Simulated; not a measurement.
# A defect in a wire: armchair BN nanoribbon (N = 3, H edges), P in place of one edge or surface N, part 2 of 2

Aim: how much does this defect scatter, and at which energies?

DFT PBE, plane waves, PAW; relaxation of a wire's period (the session's first sound run).

So far. Step 3 (The wire at its relaxed period): At the computed energy nearest the Fermi level there are 0 channels a spin; the gap is 4.64 eV. Step 4 (Relaxing the junction): The largest force component on a free atom ends at 0.044 eV/Å, under the limit of 0.06. P ends nearest to H at 1.42 Å, B at 1.88 Å and B at 1.91 Å. 6 atoms of the wire itself, hydrogen apart, moved by over 0.45 Å, up to 1.63 Å.

### 5. Transmission between the leads

This step: DFT PBE, plane waves, PAW; transmission of a junction in a wire.

The cell is now read as a scatterer between two semi-infinite leads, named by two sites one period apart. The scattering states in its self-consistent potential are matched to the leads' states at each energy. One point across is taken, as for a wire in vacuum.

input.yaml

```yaml
crystal:
  lattice:
    - [11.503, 0.0, 0.0]
    - [0.0, 7.0, 0.0]
    - [0.0, 0.0, 30.9633277827]
  atoms:
    - { symbol: B, position: [0.392216367, 0.5, 0.000701749] }
    - { symbol: B, position: [0.607812504, 0.5, 0.000701749] }
    - { symbol: "N", position: [0.394732739, 0.5, 0.046595071] }
    - { symbol: "N", position: [0.605296131, 0.5, 0.046595071] }
    - { symbol: H, position: [0.317739694, 0.5, 0.062587179] }
    - { symbol: H, position: [0.682289177, 0.5, 0.062587179] }
    - { symbol: B, position: [0.500014435, 0.5, 0.071820643] }
    - { symbol: "N", position: [0.500014435, 0.5, 0.119236233] }
    - { symbol: H, position: [0.29903744, 0.5, 0.125786249] }
    - { symbol: H, position: [0.700991431, 0.5, 0.125786249] }
    - { symbol: B, position: [0.392216367, 0.5, 0.143558892] }
    - { symbol: B, position: [0.607812504, 0.5, 0.143558892] }
    - { symbol: "N", position: [0.394732739, 0.5, 0.189452214] }
    - { symbol: "N", position: [0.605296131, 0.5, 0.189452214] }
    - { symbol: H, position: [0.317739694, 0.5, 0.205444322] }
    - { symbol: H, position: [0.682289177, 0.5, 0.205444322] }
    - { symbol: B, position: [0.500014435, 0.5, 0.214677786] }
    - { symbol: "N", position: [0.500014435, 0.5, 0.262093376] }
    - { symbol: H, position: [0.29903744, 0.5, 0.268643392] }
    - { symbol: H, position: [0.700991431, 0.5, 0.268643392] }
    - { symbol: B, position: [0.3920430622, 0.5119817657, 0.2860881821] }
    - { symbol: B, position: [0.6078514859, 0.5078597675, 0.2862599329] }
    - { symbol: "N", position: [0.3944623134, 0.5407704411, 0.3314808942] }
    - { symbol: "N", position: [0.6052101626, 0.529155576, 0.3319433068] }
    - { symbol: H, position: [0.3176286003, 0.5554389805, 0.3472772299] }
    - { symbol: H, position: [0.682031836, 0.5354188861, 0.3480255153] }
    - { symbol: B, position: [0.4997986376, 0.5557370974, 0.3561386423] }
    - { symbol: "N", position: [0.4995236659, 0.5996591832, 0.4026496809] }
    - { symbol: H, position: [0.333019507, 0.7789214419, 0.3963592712] }
    - { symbol: H, position: [0.6613718667, 0.4138848947, 0.4140949523] }
    - { symbol: B, position: [0.4115983226, 0.7265631857, 0.4191755711] }
    - { symbol: B, position: [0.5868994304, 0.5119420703, 0.4302268019] }
    - { symbol: P, position: [0.4276982953, 0.8311023455, 0.4746413219] }
    - { symbol: "N", position: [0.5865877705, 0.5292860462, 0.4761339954] }
    - { symbol: H, position: [0.313641241, 0.8549344524, 0.4909725842] }
    - { symbol: H, position: [0.6454141363, 0.4439118154, 0.4915148227] }
    - { symbol: B, position: [0.5087986014, 0.6324455179, 0.5041854471] }
    - { symbol: "N", position: [0.5065884305, 0.5971155893, 0.5505425731] }
    - { symbol: H, position: [0.3256201025, 0.7353669356, 0.5599647305] }
    - { symbol: H, position: [0.6870310384, 0.4482288743, 0.552571015] }
    - { symbol: B, position: [0.4070283211, 0.6557989697, 0.5762678972] }
    - { symbol: B, position: [0.6022603493, 0.500885197, 0.5721295041] }
    - { symbol: "N", position: [0.4055739635, 0.6152196601, 0.6212246604] }
    - { symbol: "N", position: [0.5975542582, 0.4709472034, 0.6174365369] }
    - { symbol: H, position: [0.3349004322, 0.6562871211, 0.6385538326] }
    - { symbol: H, position: [0.6667995321, 0.4084370414, 0.632070145] }
    - { symbol: B, position: [0.5006693966, 0.5275131258, 0.6440125382] }
    - { symbol: "N", position: [0.5000336192, 0.503595992, 0.6909504022] }
    - { symbol: H, position: [0.2996985834, 0.4986713167, 0.6966834972] }
    - { symbol: H, position: [0.7004694176, 0.5004794425, 0.6967974379] }
    - { symbol: B, position: [0.392216367, 0.5, 0.714987463] }
    - { symbol: B, position: [0.607812504, 0.5, 0.714987463] }
    - { symbol: "N", position: [0.394732739, 0.5, 0.760880785] }
    - { symbol: "N", position: [0.605296131, 0.5, 0.760880785] }
    - { symbol: H, position: [0.317739694, 0.5, 0.776872893] }
    - { symbol: H, position: [0.682289177, 0.5, 0.776872893] }
    - { symbol: B, position: [0.500014435, 0.5, 0.786106357] }
    - { symbol: "N", position: [0.500014435, 0.5, 0.833521947] }
    - { symbol: H, position: [0.29903744, 0.5, 0.840071963] }
    - { symbol: H, position: [0.700991431, 0.5, 0.840071963] }
    - { symbol: B, position: [0.392216367, 0.5, 0.857844606] }
    - { symbol: B, position: [0.607812504, 0.5, 0.857844606] }
    - { symbol: "N", position: [0.394732739, 0.5, 0.903737928] }
    - { symbol: "N", position: [0.605296131, 0.5, 0.903737928] }
    - { symbol: H, position: [0.317739694, 0.5, 0.919730036] }
    - { symbol: H, position: [0.682289177, 0.5, 0.919730036] }
    - { symbol: B, position: [0.500014435, 0.5, 0.9289635] }
    - { symbol: "N", position: [0.500014435, 0.5, 0.97637909] }
    - { symbol: H, position: [0.29903744, 0.5, 0.982929106] }
    - { symbol: H, position: [0.700991431, 0.5, 0.982929106] }
kpoints:
  mp_grid: { grid: [1, 1, 3] }
scf:
  occupations: { method: fermi_dirac, width: 0.05 }
hamiltonian:
  xc: pbe
output:
  transmission:
    e_range: [-1.26, 1.26]
    de: 0.035
    kmesh: [1, 1]
    reduced_basis: true
    leads: [[60, 0]]
  dos: { projected: true, e_range: [-4, 3] }
  write_potential: true
  write_density: true
  volumetric_format: npy
  elf: true
basis:
  ecutwfc: "350 eV"
```

Launch:

```bash
$ dft run input.yaml --threads 4 --pin off --max-ram 16384MiB --backend cpu --events-out ev --progress --plain --runs-dir out
```

The job ended after 2.7 min (4 threads of Arm Neoverse V1, shared host; peak memory 3.5 GiB; 9.2 min of CPU time).

Numbers from this step:

```yaml
transmission_at_the_energy_nearest_the_fermi_level_one_spin: 0
step_of_the_lead_s_hamiltonian: 71.8 meV
slowest_decay_in_the_lead_at_the_energy_nearest_the_fermi_level: 0.3467 Å⁻¹
```

The transmission, one spin stays at 0 for energy from -1.26 to 1.26 eV.

The open channels of the lead, one spin stays at 0 for energy from -1.26 to 1.26 eV.

Projected DOS an atom over height of the atomic layer and energy from the Fermi level.  broadened by a Gaussian of 0.15 eV, since few k-points sample the long cell.

Ten even steps from '_' (0.00 states/eV) to '@' (1.89 states/eV), each cell a mean:
```
__________________________________________________________
__________________________________________________________
__________________________________________________________
__________________________________________________________
__________________________________________________________
__________________________________________________________
__________________________________________________________
__________________________________________________________
__________________________________________________________
__________________________________________________________
__________________________________________________________
__________________________________________________________
__________________________________________________________
____________________________##____________________________
____________________________**______________..__..__..____
__..__..__..______..__..____::______..__..__..______..____
__..______..______..__::..__--__..__..______::______..____
..==______--______..__....__--__....**____::%%____..**____
::@@____::@@____..%%__....__::__..::@@____..##____::@@____
::==__..::++__..::##________::__....::__::..::__....--__..
....__::::..__....::__....__::__::::..__::::..__::....__..
..____......__::::..__....__::__::::..__::::..__....____::
```
Columns: height of the atomic layer (Å) from 0.0217 to 30.4 (not evenly spaced); rows upwards: energy from the Fermi level (eV) from -3.98 to 1.47.

Electrostatic potential energy in the ca plane at fractional y = 0.528, with atoms of B and N and H within 0.2 Å of it. With pseudopotentials it is smooth inside the atoms' cores, unlike the true potential.

Ten even steps from '0' (-55 eV) to '9' (2 eV), each cell a mean:
```
99999999999999999999999999999999999999999999
99999999999999999999999999999999999999999999
99999999999999999999999999999999999999999999
99999999999999999999999999999999999999999999
99999999999999999999999999999999999999999999
99999999999999999999999999999999999999999999
99998789996699999789997689999779999999999999
88987369996678987359997578987238999999999999
15632489998424741489998413631279999755775579
03510389997202510279998301510169998400430059
57865557875557865556875556864456887522652268
89987103620279997202620178997301663578998877
88987314731478987413741378987413775799999988
25732578987425742478987424741378999999999999
03510389997202510279997201510179999999999999
46864479998646864479998645764369999999999999
89997479995589998469995489998458999999999999
99999999998899999999998899999999999999999999
99999999999999999999999999999999999999999999
99999999999999999999999999999999999999999999
99999999999999999999999999999999999999999999
99999999999999999999999999999999999999999999
99999999999999999999999999999999999999999999
99999999999999999999999999999999999999999999
```
Columns run along c (16.0 Å, from fractional 0.00 to 0.52 of the cell; values clipped at the 3rd and 97th percentile), rows up along a (11.5 Å). Atoms in or near the plane, at fractional coordinates: B at (0.00, 0.39), B at (0.00, 0.61), N at (0.05, 0.39), N at (0.05, 0.61), H at (0.06, 0.32), H at (0.06, 0.68), B at (0.07, 0.50), N at (0.12, 0.50), H at (0.13, 0.30), H at (0.13, 0.70), B at (0.14, 0.39), B at (0.14, 0.61), N at (0.19, 0.39), N at (0.19, 0.61) and more.

ELF in the ca plane at fractional y = 0.528, with atoms of B and N and H within 0.2 Å of it. It is the smooth field of the valence electrons, not physical close to the nuclei.

Values in units of 1e-1, 13 rows by 16 columns, each cell a mean:
```
 0.0  0.0  0.0  0.0  0.0  0.0  0.0  0.0  0.0  0.0  0.0  0.0  0.0  0.0  0.0  0.0
 0.6  0.0  0.0  1.9  2.0  0.0  0.0  0.4  3.3  0.3  0.0  0.0  0.0  0.0  0.0  0.0
 3.6  0.5  0.5  6.9  7.7  0.2  0.8  2.9  9.5  2.2  1.0  0.7  1.4  1.3  0.1  0.1
 4.9  5.2  4.8  8.1  8.8  2.1  7.9  4.3 10.0  3.6  6.8  4.8  5.2  4.8  1.4  2.1
 5.2  6.9  5.1  5.3  5.6  6.4  7.8  2.6  7.2  5.5  6.9  4.3  5.2  5.3  6.3  6.3
 4.7  6.7  5.0  5.4  5.0  6.2  6.9  3.7  6.4  5.1  6.5  4.1  5.2  3.8  6.5  6.1
 3.1  4.2  3.9  6.5  5.8  2.3  3.7  7.0  6.3  2.3  4.5  4.4  7.8  4.8  3.6  4.9
 4.9  6.3  4.7  4.3  3.9  6.8  6.7  2.5  5.3  5.7  5.9  3.9  4.9  3.0  0.8  2.1
 5.3  7.3  5.6  6.5  7.1  5.6  8.7  3.4  8.8  5.0  7.8  5.1  0.6  0.9  0.9  0.6
 4.8  4.0  3.7  8.0  8.8  1.3  6.3  4.1  9.9  3.3  5.5  4.5  0.1  0.2  0.3  0.1
 3.0  0.2  0.2  6.1  6.8  0.1  0.3  2.3  8.8  1.7  0.4  0.4  0.0  0.0  0.0  0.0
 0.3  0.0  0.0  1.0  0.9  0.0  0.0  0.2  1.7  0.1  0.0  0.0  0.0  0.0  0.0  0.0
 0.0  0.0  0.0  0.0  0.0  0.0  0.0  0.0  0.0  0.0  0.0  0.0  0.0  0.0  0.0  0.0
```
Columns run along c (16.0 Å, from fractional 0.00 to 0.52 of the cell), rows up along a (11.5 Å). Atoms in or near the plane, at fractional coordinates: B at (0.00, 0.39), B at (0.00, 0.61), N at (0.05, 0.39), N at (0.05, 0.61), H at (0.06, 0.32), H at (0.06, 0.68), B at (0.07, 0.50), N at (0.12, 0.50), H at (0.13, 0.30), H at (0.13, 0.70), B at (0.14, 0.39), B at (0.14, 0.61), N at (0.19, 0.39), N at (0.19, 0.61) and more.

Valence density in the ca plane at fractional y = 0.528, with atoms of B and N and H within 0.2 Å of it. It is the smooth field of the valence electrons, not physical close to the nuclei.

Ten even steps from '0' (0.0 e/Å³) to '9' (3.5 e/Å³), each cell a mean:
```
00000000000000000000000000000000000000000000
00000000000000000000000000000000000000000000
00000000000000000000000000000000000000000000
00000000000000000000000000000000000000000000
00000000000000000000000000000000000000000000
00000000000000000000000000000000000000000000
00000000000000000021000000000021000000000022
00000011100000000133100133100133100133100123
53100012112442000012123674100012123675100012
96100012124773100012125895100012125895100012
85101243212343211354212354211344212354211344
22112464100122124896200112124896100112124896
00001232100122123685200122123685200122123685
00000011001243101133223674101133223675101133
00000000001232000011125995100011125895100011
00000000000110000022212454100022212454100022
00000000000000000132100012100133100012100133
00000000000000000010000000000011000000000011
00000000000000000000000000000000000000000000
00000000000000000000000000000000000000000000
00000000000000000000000000000000000000000000
00000000000000000000000000000000000000000000
00000000000000000000000000000000000000000000
00000000000000000000000000000000000000000000
```
Columns run along c (16.0 Å, from fractional 0.48 to 1.00 of the cell), rows up along a (11.5 Å). Atoms in or near the plane, at fractional coordinates: B at (0.57, 0.60), B at (0.64, 0.50), N at (0.69, 0.50), H at (0.70, 0.70), B at (0.71, 0.39), B at (0.71, 0.61), N at (0.76, 0.39), N at (0.76, 0.61), H at (0.78, 0.32), H at (0.78, 0.68), B at (0.79, 0.50), N at (0.83, 0.50), H at (0.84, 0.30), H at (0.84, 0.70) and more.

The transmission at the computed energy nearest the Fermi level is 0, with 0 channels a spin open in the lead. The lead's Hamiltonian steps by 71.8 meV, which the program calls too much for a lead.

### 6. The wire at its relaxed period

This step: DFT PBE, plane waves, PAW; channels and complex bands of a perfect wire; changed: output.transmission.e_range = [-0.02, 0.02], output.transmission.de = 0.01, scf.max_iter = 75.

System of this step: armchair BN nanoribbon (N = 3, H edges). The cell holds 10 atoms: 3 B, 3 N and 4 H. Its edges and angles: a = 11.503 Å, b = 7.000 Å, c = 4.423 Å, α = 90.0°, β = 90.0°, γ = 90.0°. Vacuum lies along a and b. The structure's axis is c.

The input of the run on the perfect lead is made doubtful on purpose.

input.yaml

```yaml
crystal:
  lattice:
    - [11.503, 0.0, 0.0]
    - [0.0, 7.0, 0.0]
    - [0.0, 0.0, 4.4233325404]
  atoms:
    - { symbol: B, position: [0.392216367, 0.5, 0.004912244] }
    - { symbol: B, position: [0.607812504, 0.5, 0.004912244] }
    - { symbol: "N", position: [0.394732739, 0.5, 0.326165498] }
    - { symbol: "N", position: [0.605296131, 0.5, 0.326165498] }
    - { symbol: H, position: [0.317739694, 0.5, 0.438110253] }
    - { symbol: H, position: [0.682289177, 0.5, 0.438110253] }
    - { symbol: B, position: [0.500014435, 0.5, 0.502744501] }
    - { symbol: "N", position: [0.500014435, 0.5, 0.834653632] }
    - { symbol: H, position: [0.29903744, 0.5, 0.880503743] }
    - { symbol: H, position: [0.700991431, 0.5, 0.880503743] }
kpoints:
  mp_grid: { grid: [1, 1, 19] }
scf:
  occupations: { method: fermi_dirac, width: 0.05 }
  max_iter: 75
hamiltonian:
  xc: pbe
output:
  transmission:
    e_range: [-0.02, 0.02]
    de: 0.01
    kmesh: [1, 1]
    reduced_basis: true
    leads: [[0, 0]]
basis:
  ecutwfc: "350 eV"
```

Run time: 6.1 s. Hardware: 4 threads; peak memory 0.53 GiB; 18 s of CPU time.

Residual by cycle:

cycle, log10 residual and a bar from the least value:
```
        1       -1.9 ##############################
        2       -2.6 ###########################
        3       -3.3 #######################
        4       -4.6 ################
        5       -5.4 ############
        6       -6.4 #######
        7       -7.7
```

The run finished. A setting was moved off its sound value on purpose, so it serves as a test and not as the result.

The fault put into the input: a range too narrow for a conductance (output.transmission.e_range = [-0.02, 0.02] and output.transmission.de = 0.01).

### 7. Outcome

**Reading.** The undoped leads have a gap, so the conductance at their level is exponentially small; the transmission in the bands is what a gate or doping would reach. Transport is coherent and elastic here: the atoms are frozen, so scattering by vibrations plays no part. With P in place of one edge or surface N several atoms of the wire itself moved far in the relaxation, so the changed stretch between the held leads may scatter as well as the defect. In 1 run the program finds the step of the lead's Hamiltonian too large, so longer leads may change the transmission. A cutoff under the files' recommended one was taken to save time; its effect on T(E) was not tested here.

[Logs are printed without paths, hosts, clocks, repeated set-up lines and the standing remarks that a program may print on its own settings, such as how far it seeks lower states.]

[Hosts, paths, dates, database ids (printed as entryN), source tags and the programs' standing remarks are cut or masked in the printed files.]
